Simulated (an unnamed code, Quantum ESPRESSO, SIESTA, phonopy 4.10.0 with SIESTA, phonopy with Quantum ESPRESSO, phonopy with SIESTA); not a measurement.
# LiBeI3 (Pm-3m): what a setting does to phonons from forces, part 2 of 2

Aim: how the phonons of LiBeI3 (Pm-3m) from displaced cells move with one setting.

Quantum ESPRESSO 7.5; DFT LDA, plane waves, GBRV ultrasoft pseudopotentials (first level; the others are named where they enter).

So far, highest optical zone-centre mode (no LO-TO term) (cm⁻¹): step 5 (from forces to phonons, Quantum ESPRESSO LDA (own cell)) 96.3; step 7 (from forces to phonons, cutoff 600 Ry) 104; step 10 (force constants by phonopy, cutoff 80 Ry) 104; step 13 (force constants by phonopy, cutoff 150 Ry) 104; step 16 (force constants by phonopy, cutoff 250 Ry) 104.

The structure was built from a prototype and need not be the compound's stable phase.

### 18. Forces on displaced atoms, cutoff 400 Ry

forces.py

```python
import os
import numpy as np
from ase.io import read, write
from ase.units import Rydberg
from ase.calculators.siesta import Siesta
from ase.calculators.siesta.parameters import Species
from glob import glob

def calculator(label):
    return Siesta(label='siesta', directory=label, command='mpirun -n 4 siesta < PREFIX.fdf > PREFIX.out', xc='PW92', basis_set='SZP',
                  energy_shift=0.005 * Rydberg, mesh_cutoff=400 * Rydberg, spin='non-polarized', pseudo_path=os.path.abspath('pseudo'), symlink_pseudos=True,
                  species=[Species(symbol=e, basis_set='SZP', pseudopotential=e + '.psml') for e in ['Li', 'Be', 'I']],
                  fdf_arguments={'kgrid.MonkhorstPack': ['8 0 0 0.0', '0 8 0 0.0', '0 0 8 0.0'], 'SCF.DM.Tolerance': 1e-6, 'MaxSCFIterations': 200, 'SCF.MustConverge': True,
                                 'ElectronicTemperature': '0.1 eV', 'SCF.Mixer.Weight': 0.2, 'SCF.Mixer.History': 8, 'Diag.ParallelOverK': True, 'PAO.Polarization.NonPerturbative': True})

forces = []
for name in sorted(glob('POSCAR-*')):
    atoms = read(name, format='vasp')
    atoms.calc = calculator(name.replace('POSCAR', 'disp'))
    forces.append(atoms.get_forces())
    print(name, 'energy', round(atoms.get_potential_energy(), 6), 'eV  largest force', round(float(abs(forces[-1]).max()), 5), 'eV/A', flush=True)
np.save('forces.npy', np.array(forces))
```

POSCAR

```
Li Be I 
 1.0000000000000000
     5.2749931000000005    0.0000000000000000    0.0000000000000000
     0.0000000000000000    5.2749931000000005    0.0000000000000000
     0.0000000000000000    0.0000000000000000    5.2749931000000005
 Li  Be  I  
   1   1   3
Direct
  0.0000000000000000  0.0000000000000000  0.0000000000000000
  0.5000000000000000  0.5000000000000000  0.5000000000000000
  0.5000000000000000  0.5000000000000000  0.0000000000000000
  0.5000000000000000  0.0000000000000000  0.5000000000000000
  0.0000000000000000  0.5000000000000000  0.5000000000000000
```

displace.py

```python
import phonopy
from phonopy.interface.calculator import read_crystal_structure, write_supercells_with_displacements

cell, info = read_crystal_structure('POSCAR', interface_mode='vasp')
ph = phonopy.Phonopy(cell, supercell_matrix=[1, 1, 1], primitive_matrix='P')
ph.generate_displacements(distance=0.02)
write_supercells_with_displacements('vasp', ph.supercell, ph.supercells_with_displacements)
ph.save('phonopy_disp.yaml')
print(len(ph.supercells_with_displacements), 'displaced supercells of', len(ph.supercell), 'atoms')
```

Run with:

```sh
> python displace.py
> python forces.py
```

The largest force components lie between 0.014 and 0.048 eV/Å.

### 19. From forces to phonons, cutoff 400 Ry

phonons.py

```python
import numpy as np
import phonopy

ph = phonopy.load('phonopy_disp.yaml', produce_fc=False, is_nac=False)
f = np.load('forces.npy')
ph.forces = f - f.mean(axis=1, keepdims=True)
ph.produce_force_constants()
ph.symmetrize_force_constants()
ph.run_qpoints([[0, 0, 0]])
print('THz', np.round(ph.qpoints.frequencies[0], 3))
ph.set_irreps([0, 0, 0], degeneracy_tolerance=0.05)
ph.show_irreps()
```

Run with:

```sh
> python phonons.py
```

The highest optical mode goes from 96 cm⁻¹ in the first run to 104 cm⁻¹ in the same cell.

### 20. The two compared: Quantum ESPRESSO LDA GBRV ultrasoft 45 (own cell) and SIESTA LDA SZP, grid 400 Ry

Numbers from this step:

* root-mean-square difference: 12.23 cm⁻¹
* largest difference: 22.21 cm⁻¹

Optical modes, paired by symmetry label. Frequencies side by side, by row:

| q (reciprocal lattice) | mode | Quantum ESPRESSO LDA GBRV ultrasoft 45 (own cell) (cm⁻¹) | SIESTA LDA SZP, grid 400 Ry (cm⁻¹) |
| --- | --- | --- | --- |
| 0 0 0 | 1 | -237.3 | -215.1 |
| 0 0 0 | 2 | -237.3 | -215.1 |
| 0 0 0 | 3 | -237.3 | -215.1 |
| 0 0 0 | 4 | -172.8 | -168.9 |
| 0 0 0 | 5 | -172.8 | -168.9 |
| 0 0 0 | 6 | -172.8 | -168.9 |
| 0 0 0 | 7 | -26.33 | -31.63 |
| 0 0 0 | 8 | -26.33 | -31.63 |
| 0 0 0 | 9 | -26.33 | -31.63 |
| 0 0 0 | 13 | 96.32 | 104.2 |
| 0 0 0 | 14 | 96.32 | 104.2 |
| 0 0 0 | 15 | 96.32 | 104.2 |

The largest difference on the solved modes is 22.2 cm⁻¹, 9.4 % of the first level's largest frequency in size, on a mode that goes from 237i to 215i cm⁻¹.

### 21. All levels side by side

Results are set side by side.

Optical modes at the zone centre, no LO-TO term. Levels:

| level | volume (Å³/atom) | highest (cm⁻¹) | median (cm⁻¹) | lowest optical (cm⁻¹) | imaginary modes |
| --- | --- | --- | --- | --- | --- |
| Quantum ESPRESSO LDA GBRV ultrasoft 45 (own cell) | 29.36 | 96.3 | -99.6 | -237.3 | 9 |
| SIESTA LDA SZP, grid 600 Ry | 29.36 | 104 | -100.5 | -216 | 9 |
| SIESTA LDA SZP, grid 80 Ry | 29.36 | 104.5 | -102 | -207.9 | 9 |
| SIESTA LDA SZP, grid 150 Ry | 29.36 | 104.4 | -100.3 | -215.3 | 9 |
| SIESTA LDA SZP, grid 250 Ry | 29.36 | 103.9 | -100.7 | -216.6 | 9 |
| SIESTA LDA SZP, grid 400 Ry | 29.36 | 104.2 | -100.3 | -215.1 | 9 |

The highest mode spans 96.3 to 104.5 cm⁻¹ over the rows.

### 22. What came out

- space group after relaxation: Pm-3m
- highest and lowest optical mode, Quantum ESPRESSO LDA GBRV ultrasoft 45 (own cell): 96 and -237 cm⁻¹
- highest and lowest optical mode, SIESTA LDA SZP, grid 600 Ry: 104 and -216 cm⁻¹
- highest and lowest optical mode, SIESTA LDA SZP, grid 80 Ry: 104 and -208 cm⁻¹
- highest and lowest optical mode, SIESTA LDA SZP, grid 150 Ry: 104 and -215 cm⁻¹
- highest and lowest optical mode, SIESTA LDA SZP, grid 250 Ry: 104 and -217 cm⁻¹
- highest and lowest optical mode, SIESTA LDA SZP, grid 400 Ry: 104 and -215 cm⁻¹
- highest optical zone-centre mode (no LO-TO term) (first level): 96.3 cm⁻¹

What this shows: Beside grid 600 Ry, grid 150 Ry, grid 250 Ry and grid 400 Ry hold all modes within the tolerance of 2 cm⁻¹, while grid 80 Ry moves one by 8.2 cm⁻¹. Against the plane-wave reference grid 600 Ry misses by 5.0 % of its largest frequency in size (root mean square), an offset that the series doesn't resolve (program, basis, potentials). With Quantum ESPRESSO LDA the optical modes of LiBeI3 at the zone centre run from 237i to 96 cm⁻¹, so the structure is a saddle point at this level. Every level has imaginary modes at the zone centre, so this structure is a saddle point. All members share one cell. These are harmonic frequencies at zero temperature: anharmonic shifts and linewidths and thermal expansion are left out. Spin-orbit coupling is left out, which can matter for the heavy elements here. The functional closes or nearly closes the gap here, so the crystal was run with smearing as for a metal, whatever it is in nature. The unnamed code's run uses PAW files made for PBE under another functional. The structure is a hypothetical one, built on a prototype. The electrons are smeared by 0.1 eV in the forces, which acts like an electron temperature; in a metal or semimetal, modes can move by several per cent with it and with the k mesh.

[Host names and launcher messages were left out of these logs when they were recorded.]

[Logs are printed without paths, hosts, clocks, repeated set-up lines and the standing remarks that a program may print on its own settings, such as how far it seeks lower states.]

[Hosts, paths, dates, database ids (printed as entryN), source tags and the programs' standing remarks are cut or masked in the printed files.]
